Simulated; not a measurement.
**Y on V(110): change of the work function**

How does one ordered layer of Y (shortbridge site) change the work function of V(110), and what dipole does each adsorbate carry?

Program: an electronic-structure code. Level of theory: plane-wave DFT, RPBE, built-in PAW, in the first sound run; inputs show where later runs differ. Results are calculated unless marked as measured.

## (1) The structure

The cell holds 4 atoms: 4 V. Its edges and angles: a = 2.615 Å, b = 2.615 Å, c = 24.406 Å, α = 90.0°, β = 90.0°, γ = 70.5°. Vacuum lies along c.

## (2) The clean slab

The bare slab comes first, as the zero from which every change is counted. The two lowest layers are held at bulk places and the upper ones relax. The dipole correction removes the false field that a one-sided slab makes across the periodic vacuum, so each face gets a flat vacuum level of its own.

input.yaml

```yaml
crystal:
  lattice:
    - [2.1354624792, -1.51, 0.0]
    - [2.1354624792, 1.51, 0.0]
    - [0.0, 0.0, 24.4063874376]
  atoms:
    - { symbol: V, position: [0.0, 0.0, 0.368755926] }
    - { symbol: V, position: [0.5, 0.5, 0.4562519753] }
    - { symbol: V, position: [0.0, 0.0, 0.5437480247] }
    - { symbol: V, position: [0.5, 0.5, 0.631244074] }
kpoints:
  mp_grid: { grid: [12, 12, 1] }
hamiltonian:
  xc: rpbe
scf:
  occupations: { method: fermi_dirac, width: 0.1 }
  convergence: { dr2_threshold: 1.0e-08 }
efield:
  axis: 3
  dipole_correction: true
  ramp_position: 0.97
  ramp_width: 0.06
relax:
  f_tol: 0.02
  max_steps: 60
  constraints: [{ sites: [0, 1] }]
output:
  write_potential: true
  write_density: true
  volumetric_format: npy
```

Started as:

```bash
$ dft run input.yaml --threads 4 --pin off --max-ram 6144MiB --backend cpu --events-out ev --progress --plain --runs-dir out
```

Numbers of over 12 decimals in the logs are rounded to 6 here.

Log:

```text
Engine: dft, aarch64-unknown-linux-gnu
Pseudopotentials: kind: paw
Pseudopotential: V, paw, valence charge 13, recommended cutoff 420 eV (normal), V.paw
Functional definition: RPBE
  parameter kappa = 0.804
  parameter beta = 0.066725
  exchange = rpbe_x(kappa = kappa, mu = beta*pi^2/3)
  correlation = pbe_c(beta = beta)
Crystal: 4 atoms, lattice volume = 157.399 Å³
Basis set: ecut = 420 eV, 3051 PW (Γ), exchange–correlation on 36×36×360 points (8 copies of the dense FFT grid, shifted against one another)
Bands: 32, of which v1, the nominal top of the filled ones, is band 26 counted from 1 (25 counted from 0)
Symmetry: 4 space group operations
k-points: 43 of 144
Non-local potential: V, projectors of the file, l = 0: 3, l = 1: 2, l = 2: 3, l = 3: 1
PAW form: soft (Blöchl's): semilocal exchange-correlation on the pseudo side does not see the compensation charge
PAW frozen core: V, regenerated for the run's functional, and the local potential with it (the file was generated under x = pbe(κ = 0.804, μ = 0.219515), c = pbe(β = 0.066725))
PAW one-centre angular grid: V, 590 points (default); XC on 64 Gauss nodes
Initial density: superposition of atomic densities (neutral atoms: chi_scale 0, normalization atom), corrected by the library's trained network
Initial wavefunctions: pseudopotential atomic-orbital guess
Functional: x = rpbe, c = pbe(β = 0.066725)
SCF iter   1: F=—  HF=-11665.555085 eV  |F-HF|=—  |Δ(HF+E_count)|=         —  Δρ=5.34e-3  dr2=2.74e-1  ethr=1.77e-3  p=0.000 e·Å  D=3.95e-14 V/Å  ΔV_dip=-0.00 eV  dr2_dipole=1.00e-6  V_vac-E_F(+/−)=4.69/4.68 eV  ⟨swp⟩=7.4  Hψ=6122  notcnv=0
efield: sawtooth ramp at fractional position 0.9700 (set: `efield.ramp_position`, or a place that a band, a saddle search or an elastic batch's reference lends), width 0.0600; the density the first Hamiltonian is built on has a dipole p = 0.000 e·Å; the dipole correction subtracts the counter field D = 3.95e-14 V/Å, which shifts the + side's vacuum level by -0.00 eV against the − side's; the planar-averaged density in the ramp window peaks in size at 3.1e-5 e/Å³
preconditioner: auto → LDOS  [metal: Δε(μ)=0.017 eV  Ē_g=2.726 eV  σ=0.100 eV  W_gap=0.04  n_scr=16 (ndim 8)  ℏωp=13.2 eV  f_vac=0.577  D(μ)=7.27/eV (n_scr^D=66)  β→1.0]
SCF iter   2: F=—  HF=-11665.551398 eV  |F-HF|=—  |Δ(HF+E_count)|=   3.69e-3  Δρ=4.36e-3  dr2=5.22e-2  ethr=5.28e-4  p=0.000 e·Å  D=4.03e-6 V/Å  ΔV_dip=-0.00 eV  dr2_dipole=1.02e-6  V_vac-E_F(+/−)=4.59/4.59 eV  ⟨swp⟩=2.1  Hψ=2285  notcnv=0
SCF iter   3: F=—  HF=-11665.544158 eV  |F-HF|=—  |Δ(HF+E_count)|=   7.24e-3  Δρ=1.65e-3  dr2=5.40e-3  ethr=1.00e-4  p=-0.000 e·Å  D=-5.96e-5 V/Å  ΔV_dip=0.00 eV  dr2_dipole=3.56e-7  V_vac-E_F(+/−)=4.66/4.65 eV  ⟨swp⟩=2.9  Hψ=2796  notcnv=0
SCF iter   4: F=—  HF=-11665.543527 eV  |F-HF|=—  |Δ(HF+E_count)|=   6.31e-4  Δρ=2.65e-4  dr2=1.83e-4  ethr=1.04e-5  p=-0.000 e·Å  D=-3.52e-6 V/Å  ΔV_dip=0.00 eV  dr2_dipole=2.33e-7  V_vac-E_F(+/−)=4.64/4.64 eV  ⟨swp⟩=2.3  Hψ=1943  notcnv=0
SCF iter   5: F=—  HF=-11665.543667 eV  |F-HF|=—  |Δ(HF+E_count)|=   1.40e-4  Δρ=1.60e-4  dr2=6.82e-5  ethr=3.53e-7  p=-0.000 e·Å  D=-2.01e-5 V/Å  ΔV_dip=0.00 eV  dr2_dipole=5.64e-7  V_vac-E_F(+/−)=4.65/4.65 eV  ⟨swp⟩=3.3  Hψ=2699  notcnv=0
SCF iter   6: F=—  HF=-11665.543562 eV  |F-HF|=—  |Δ(HF+E_count)|=   1.05e-4  Δρ=6.48e-5  dr2=9.33e-6  ethr=1.31e-7  p=0.000 e·Å  D=1.76e-6 V/Å  ΔV_dip=-0.00 eV  dr2_dipole=4.58e-8  V_vac-E_F(+/−)=4.66/4.66 eV  ⟨swp⟩=2.1  Hψ=2028  notcnv=0
SCF iter   7: F=—  HF=-11665.543578 eV  |F-HF|=—  |Δ(HF+E_count)|=   1.66e-5  Δρ=1.96e-5  dr2=2.20e-6  ethr=1.79e-8  p=0.000 e·Å  D=8.05e-7 V/Å  ΔV_dip=-0.00 eV  dr2_dipole=1.07e-9  V_vac-E_F(+/−)=4.66/4.66 eV  ⟨swp⟩=2.0  Hψ=1835  notcnv=0
SCF iter   8: F=—  HF=-11665.543578 eV  |F-HF|=—  |Δ(HF+E_count)|=   1.99e-7  Δρ=1.06e-5  dr2=5.80e-7  ethr=4.24e-9  p=-0.000 e·Å  D=-1.78e-7 V/Å  ΔV_dip=0.00 eV  dr2_dipole=8.79e-10  V_vac-E_F(+/−)=4.66/4.66 eV  ⟨swp⟩=2.1  Hψ=1795  notcnv=0
SCF iter   9: F=—  HF=-11665.543579 eV  |F-HF|=—  |Δ(HF+E_count)|=   1.18e-7  Δρ=2.85e-6  dr2=2.48e-8  ethr=1.11e-9  p=0.000 e·Å  D=9.72e-7 V/Å  ΔV_dip=-0.00 eV  dr2_dipole=1.16e-9  V_vac-E_F(+/−)=4.67/4.67 eV  ⟨swp⟩=1.9  Hψ=1708  notcnv=0
SCF iter  10: F=-11665.543579 eV  HF=-11665.543579 eV  |F-HF|=4.13e-9  |Δ(HF+E_count)|=   2.94e-8  Δρ=1.40e-6  dr2=5.64e-9  ethr=1.92e-11  p=-0.000 e·Å  D=-2.24e-7 V/Å  ΔV_dip=0.00 eV  dr2_dipole=6.68e-10  V_vac-E_F(+/−)=4.67/4.67 eV  ⟨swp⟩=10.0  Hψ=9166  notcnv=0
SCF 1 converged in 10 iterations: F = -11665.543579 eV  dr2 = 5.64e-9
  greatest PAW one-centre occupation: 1.000 electrons in one spin orbital (limit 2), on the V atom at site 2 (counted from 0), in its partial waves of l = 0
relax step   1: F+E_penalty+E_count = -11665.54357857 eV  Δ(F+E_penalty+E_count) = +0.000e0 eV  max|allowed force component| = 3.886e-1 eV/Å  Δτ_max = 0.0000 Å  (10 SCF iters, accepted)
Initial density: handed on by an earlier stage of this run
Initial wavefunctions: those handed on with the density
iter 1 solved again at ethr=2.74e-3 eV; its pass at ethr=3.10e-3 eV (dr2=1.43e0 eV) is discarded
SCF iter   1: F=—  HF=-11665.603101 eV  |F-HF|=—  |Δ(HF+E_count)|=         —  Δρ=1.10e-2  dr2=1.16e0  ethr=2.74e-3  p=-0.000 e·Å  D=-1.03e-6 V/Å  ΔV_dip=0.00 eV  dr2_dipole=7.28e-2  V_vac-E_F(+/−)=4.68/4.68 eV  ⟨swp⟩=1.0  Hψ=4888  notcnv=0
efield: sawtooth ramp at fractional position 0.9700 (set: `efield.ramp_position`, or a place that a band, a saddle search or an elastic batch's reference lends), width 0.0600; the density the first Hamiltonian is built on has a dipole p = -0.000 e·Å; the dipole correction subtracts the counter field D = -1.03e-6 V/Å, which shifts the + side's vacuum level by +0.00 eV against the − side's; the planar-averaged density in the ramp window peaks in size at 5.9e-6 e/Å³
preconditioner: auto → LDOS  [metal: Δε(μ)=0.010 eV  Ē_g=2.778 eV  σ=0.100 eV  W_gap=0.02  n_scr=16 (ndim 8)  ℏωp=13.2 eV  f_vac=0.579  D(μ)=7.13/eV (n_scr^D=66)  β→1.0]
SCF iter   2: F=—  HF=-11665.574586 eV  |F-HF|=—  |Δ(HF+E_count)|=   2.85e-2  Δρ=4.18e-3  dr2=1.26e-1  ethr=2.23e-3  p=0.006 e·Å  D=6.65e-3 V/Å  ΔV_dip=-0.16 eV  dr2_dipole=1.13e-3  V_vac-E_F(+/−)=4.49/4.66 eV  ⟨swp⟩=2.1  Hψ=1747  notcnv=0
SCF iter   3: F=—  HF=-11665.567116 eV  |F-HF|=—  |Δ(HF+E_count)|=   7.47e-3  Δρ=1.35e-3  dr2=1.24e-2  ethr=2.41e-4  p=0.002 e·Å  D=1.92e-3 V/Å  ΔV_dip=-0.05 eV  dr2_dipole=4.78e-4  V_vac-E_F(+/−)=4.62/4.67 eV  ⟨swp⟩=2.0  Hψ=2100  notcnv=0
[...]
SCF iter   3: F=—  HF=-11665.570076 eV  |F-HF|=—  |Δ(HF+E_count)|=   5.18e-3  Δρ=6.24e-4  dr2=2.62e-3  ethr=5.90e-5  p=0.003 e·Å  D=3.06e-3 V/Å  ΔV_dip=-0.07 eV  dr2_dipole=2.66e-4  V_vac-E_F(+/−)=4.60/4.67 eV  ⟨swp⟩=3.0  Hψ=2595  notcnv=0
SCF iter   4: F=—  HF=-11665.569847 eV  |F-HF|=—  |Δ(HF+E_count)|=   2.29e-4  Δρ=2.07e-4  dr2=2.03e-4  ethr=3.16e-6  p=0.003 e·Å  D=3.12e-3 V/Å  ΔV_dip=-0.08 eV  dr2_dipole=3.08e-5  V_vac-E_F(+/−)=4.59/4.67 eV  ⟨swp⟩=2.6  Hψ=2208  notcnv=0
SCF iter   5: F=—  HF=-11665.569867 eV  |F-HF|=—  |Δ(HF+E_count)|=   1.93e-5  Δρ=6.54e-5  dr2=1.02e-5  ethr=2.45e-7  p=0.003 e·Å  D=3.08e-3 V/Å  ΔV_dip=-0.08 eV  dr2_dipole=3.50e-7  V_vac-E_F(+/−)=4.59/4.67 eV  ⟨swp⟩=2.0  Hψ=1814  notcnv=0
SCF iter   6: F=—  HF=-11665.569772 eV  |F-HF|=—  |Δ(HF+E_count)|=   9.50e-5  Δρ=2.33e-5  dr2=1.49e-6  ethr=1.23e-8  p=0.003 e·Å  D=3.04e-3 V/Å  ΔV_dip=-0.07 eV  dr2_dipole=1.21e-7  V_vac-E_F(+/−)=4.59/4.67 eV  ⟨swp⟩=2.3  Hψ=2071  notcnv=0
SCF iter   7: F=—  HF=-11665.569773 eV  |F-HF|=—  |Δ(HF+E_count)|=   1.57e-6  Δρ=1.44e-5  dr2=4.47e-7  ethr=1.79e-9  p=0.003 e·Å  D=3.00e-3 V/Å  ΔV_dip=-0.07 eV  dr2_dipole=7.26e-11  V_vac-E_F(+/−)=4.59/4.67 eV  ⟨swp⟩=2.7  Hψ=2346  notcnv=0
SCF iter   8: F=—  HF=-11665.569773 eV  |F-HF|=—  |Δ(HF+E_count)|=   6.41e-8  Δρ=2.71e-6  dr2=2.47e-8  ethr=5.39e-10  p=0.003 e·Å  D=2.98e-3 V/Å  ΔV_dip=-0.07 eV  dr2_dipole=1.22e-9  V_vac-E_F(+/−)=4.59/4.67 eV  ⟨swp⟩=2.0  Hψ=1817  notcnv=0
SCF iter   9: F=-11665.569773 eV  HF=-11665.569773 eV  |F-HF|=5.17e-9  |Δ(HF+E_count)|=   3.91e-8  Δρ=9.61e-7  dr2=4.28e-9  ethr=1.21e-11  p=0.003 e·Å  D=2.96e-3 V/Å  ΔV_dip=-0.07 eV  dr2_dipole=1.39e-11  V_vac-E_F(+/−)=4.59/4.67 eV  ⟨swp⟩=9.9  Hψ=8998  notcnv=0
SCF 3 converged in 9 iterations: F = -11665.569773 eV  dr2 = 4.28e-9
relax step   3: F+E_penalty+E_count = -11665.56977319 eV  Δ(F+E_penalty+E_count) = -4.356e-3 eV  max|allowed force component| = 3.542e-2 eV/Å  Δτ_max = 0.0411 Å  (9 SCF iters, accepted)
SCF iter   1: F=—  HF=-11665.570219 eV  |F-HF|=—  |Δ(HF+E_count)|=         —  Δρ=7.75e-4  dr2=6.63e-3  ethr=6.87e-5  p=0.003 e·Å  D=2.96e-3 V/Å  ΔV_dip=-0.07 eV  dr2_dipole=1.12e-3  V_vac-E_F(+/−)=4.59/4.67 eV  ⟨swp⟩=1.4  Hψ=2100  notcnv=0
efield: sawtooth ramp at fractional position 0.9700 (set: `efield.ramp_position`, or a place that a band, a saddle search or an elastic batch's reference lends), width 0.0600; the density the first Hamiltonian is built on has a dipole p = 0.003 e·Å; the dipole correction subtracts the counter field D = 2.96e-3 V/Å, which shifts the + side's vacuum level by -0.07 eV against the − side's; the planar-averaged density in the ramp window peaks in size at 5.1e-6 e/Å³
preconditioner: auto → LDOS  [metal: Δε(μ)=0.007 eV  Ē_g=2.775 eV  σ=0.100 eV  W_gap=0.02  n_scr=16 (ndim 8)  ℏωp=13.2 eV  f_vac=0.579  D(μ)=7.21/eV (n_scr^D=66)  β→1.0]
SCF iter   2: F=—  HF=-11665.570083 eV  |F-HF|=—  |Δ(HF+E_count)|=   1.36e-4  Δρ=3.33e-4  dr2=5.85e-4  ethr=1.28e-5  p=0.002 e·Å  D=2.52e-3 V/Å  ΔV_dip=-0.06 eV  dr2_dipole=4.39e-5  V_vac-E_F(+/−)=4.61/4.67 eV  ⟨swp⟩=1.3  Hψ=1743  notcnv=0
SCF iter   3: F=—  HF=-11665.570001 eV  |F-HF|=—  |Δ(HF+E_count)|=   8.20e-5  Δρ=1.05e-4  dr2=6.71e-5  ethr=1.12e-6  p=0.002 e·Å  D=2.82e-3 V/Å  ΔV_dip=-0.07 eV  dr2_dipole=6.78e-6  V_vac-E_F(+/−)=4.60/4.67 eV  ⟨swp⟩=3.1  Hψ=2568  notcnv=0
SCF iter   4: F=—  HF=-11665.569890 eV  |F-HF|=—  |Δ(HF+E_count)|=   1.11e-4  Δρ=2.70e-5  dr2=3.47e-6  ethr=1.29e-7  p=0.002 e·Å  D=2.78e-3 V/Å  ΔV_dip=-0.07 eV  dr2_dipole=1.13e-7  V_vac-E_F(+/−)=4.60/4.67 eV  ⟨swp⟩=2.1  Hψ=1858  notcnv=0
SCF iter   5: F=—  HF=-11665.569887 eV  |F-HF|=—  |Δ(HF+E_count)|=   3.04e-6  Δρ=6.35e-6  dr2=9.82e-8  ethr=6.67e-9  p=0.002 e·Å  D=2.76e-3 V/Å  ΔV_dip=-0.07 eV  dr2_dipole=1.33e-9  V_vac-E_F(+/−)=4.60/4.67 eV  ⟨swp⟩=2.1  Hψ=1839  notcnv=0
SCF iter   6: F=—  HF=-11665.569888 eV  |F-HF|=—  |Δ(HF+E_count)|=   3.62e-7  Δρ=3.27e-6  dr2=2.59e-8  ethr=1.92e-11  p=0.002 e·Å  D=2.75e-3 V/Å  ΔV_dip=-0.07 eV  dr2_dipole=2.27e-12  V_vac-E_F(+/−)=4.60/4.67 eV  ⟨swp⟩=10.2  Hψ=9654  notcnv=0
SCF iter   7: F=-11665.569888 eV  HF=-11665.569888 eV  |F-HF|=5.25e-9  |Δ(HF+E_count)|=   5.44e-8  Δρ=9.48e-7  dr2=1.52e-9  ethr=1.92e-11  p=0.002 e·Å  D=2.74e-3 V/Å  ΔV_dip=-0.07 eV  dr2_dipole=1.89e-10  V_vac-E_F(+/−)=4.60/4.67 eV  ⟨swp⟩=9.3  Hψ=8635  notcnv=0
SCF 4 converged in 7 iterations: F = -11665.569888 eV  dr2 = 1.52e-9
relax step   4: F+E_penalty+E_count = -11665.56988762 eV  Δ(F+E_penalty+E_count) = -1.144e-4 eV  max|allowed force component| = 1.013e-3 eV/Å  Δτ_max = 0.0038 Å  (7 SCF iters, accepted)
NSCF: frozen V_eff on 43 k-points
the band table was solved once a step of the walk had ended and its energy, with any forces and stress, was formed, with the checks that follow a solve (6618 applications of the Hamiltonian). They found nothing against the state; the energy, forces and stress were not computed again (output.eigenvalues in the input reference)
WARN: The input density's exchange-correlation potential varies sharply where the density is thin. Do not read a vacuum level from v_tot or v_xc, or from such a field of the output density. On a cell that repeats whose density bears no net charge and no dipole along the vacuum's axis use v_es (v_loc + v_h of the components); under efield.dipole_correction with no amplitude use v_es + v_field, which holds any external [...]
SCF converged after 7 iterations
Free energy (F): -11665.569888 eV
Harris-Foulkes:  -11665.569888 eV  (|F-HF|=5.25e-9)
Internal energy: -11665.334343 eV  (E = F + TS)
E sigma→0 (E₀):  -11665.452115 eV
Entropy (-TS):   -0.235545 eV (-58.886 meV/atom)
Fermi energy:    2.849585 eV
Dipole field:    D = 0.002721 V/Å  (p = 0.002367 e·Å, saw-weighted, corrected)
Work function:   Φ+ = 4.6009 eV   Φ− = 4.6674 eV
Levels:          The Fermi level and band energies are counted from a zero that moves with the ramp; work functions are not
--- Per-component energies (eV) ---
  E_band       = -1296.033736
  E_kinetic    = 1339.920687
  E_local      = -71543.229778  (includes V_loc(G=0)·N_el)
  E_nonlocal   = -183.903702
  E_hartree    = 35269.328087
  E_xc         = -519.320035
  E_vxc        = -656.770836  (∫ρ·V_xc dr)
  E_paw        = -4468.996083  (= ΣΔE_a)
  E_vpaw       = -790.715863  (= ΣTr[D̂ρ^β])
  E_aug_tail   = 0.001083  (compensation charges beyond the density's cutoff)
  E_efield     = 0.000003  (sawtooth field / dipole correction)
  E_vefield    = 0.004670  (∫n·V_field dr)
  E_ewald      = 28441.072802
  E_core_change = -0.207406  (= ΣΔE_core)
  E_smearing   = -0.235545  (= −TS)
  E_closure    = -0.000000  (closes the sum)
  Σ components = -11665.569888   (vs F -11665.569888, Δ=0.00e0)
--- Forces (eV/Å), atoms counted from 1 ---
  atom   1  V      0.00000000     0.00000000     0.41002647
  atom   2  V     -0.00000000     0.00000000    -0.41119764
  atom   3  V      0.00000000     0.00000000     0.00101253
  atom   4  V      0.00000000     0.00000000     0.00015346
  max |Σ_I F_I| component: 5.18e-6 eV/Å
--- Band table (eV; the first three rows and the last of 43) ---
  k-point 0: bands = [... 22 lower, 2.4293, 2.6096, 2.6546, 3.0797, 3.1042, 3.2736, 3.3518, 4.0953, ... 2 higher]
  k-point 1: bands = [... 22 lower, 2.3754, 2.5890, 2.6656, 2.9802, 3.0607, 3.2211, 3.4370, 3.7058, ... 2 higher]
  k-point 2: bands = [... 22 lower, 2.2593, 2.4705, 2.6256, 2.6796, 2.8246, 3.0639, 3.5673, 3.7073, ... 2 higher]
  k-point 42: bands = [... 22 lower, 1.9162, 2.1864, 2.8580, 4.0389, 4.3585, 4.4219, 4.7307, 4.9589, ... 2 higher]
--- Relaxed structure (4 steps of the walk, 4 accepted, 0 SCFs on fresh bases) ---
  F+E_penalty+E_count = -11665.56988762 eV   max|allowed force component| = 1.013e-3 eV/Å
  atoms:
    - { symbol: V, position: [0.0, 0.0, 0.368756] }
    - { symbol: V, position: [0.500000, 0.500000, 0.4562519753] }
    - { symbol: V, position: [-1.5961929843509073e-19, -1.5961929843509073e-19, 0.543580] }
    - { symbol: V, position: [0.500000, 0.500000, 0.626010] }
```

Elapsed: 42 s, on 4 threads of Arm Neoverse N1, shared host; peak memory 0.52 GiB; 2.8 min of CPU time.

This run has no spin polarisation, although V can carry a moment.

Relaxation path:

```tsv
step	energy less that of the first step (eV)	largest force component (eV/Å)
1	0.0000	0.3886
2	-0.0218	0.1862
3	-0.0262	0.0354
4	-0.0263	0.0010
```

Forces are held to the 4 operations that the run works with; a distortion that breaks them can't arise in this run.

The atoms that moved most (Å):

```tsv
atom	dx	dy	dz	length
V4	0.000	0.000	-0.128	0.128
```

Final coordinates:

```xyz
4
Lattice="2.1355 -1.5100 0.0000 2.1355 1.5100 0.0000 0.0000 0.0000 24.4064" Properties=species:S:1:pos:R:3
V     0.0000    0.0000    9.0000
V     2.1355    0.0000   11.1355
V     0.0000    0.0000   13.2668
V     2.1355    0.0000   15.2787
```

This step gave:

```yaml
energy_at_zero_smearing: -11665.4521 eV
work_function_upper_face: 4.601 eV
work_function_lower_face: 4.667 eV
dipole_along_the_normal: 0.002367 e·Å
step_between_the_vacuum_levels: -0.06642 eV
```

Running mean over 2.135 Å of the planar mean; the ramp of the sawtooth is left out. Electron's electrostatic potential energy less the Fermi level against z:

```tsv
z (Å)	electron's electrostatic potential energy less the Fermi level (eV)
3	4.67
4	4.67
5	4.65
6	4.53
7	3.37
8	-3.11
9	-7.95
10	-7.84
11	-7.80
12	-7.83
13	-7.85
14	-8.65
15	-8.43
16	-5.27
17	2.18
18	4.34
19	4.57
20	4.60
21	4.60
```

The relaxation took 4 steps and lowered the energy by 0.026 eV; the largest force on the free atoms ends at 0.0010 eV/Å.

The work function of the upper face is 4.60 eV.

[end of part 1 of 4]

[Logs are printed without paths, hosts, clocks, repeated set-up lines and the standing remarks that a program may print on its own settings, such as how far it seeks lower states.]

[Hosts, paths, dates, database ids (printed as entryN), source tags and the programs' standing remarks are cut or masked in the printed files.]

[Maps of the electrostatic potential energy from the program leave out the sawtooth potential of an applied field or a dipole correction, so their vacuum need not be flat; planar profiles and work functions include it.]
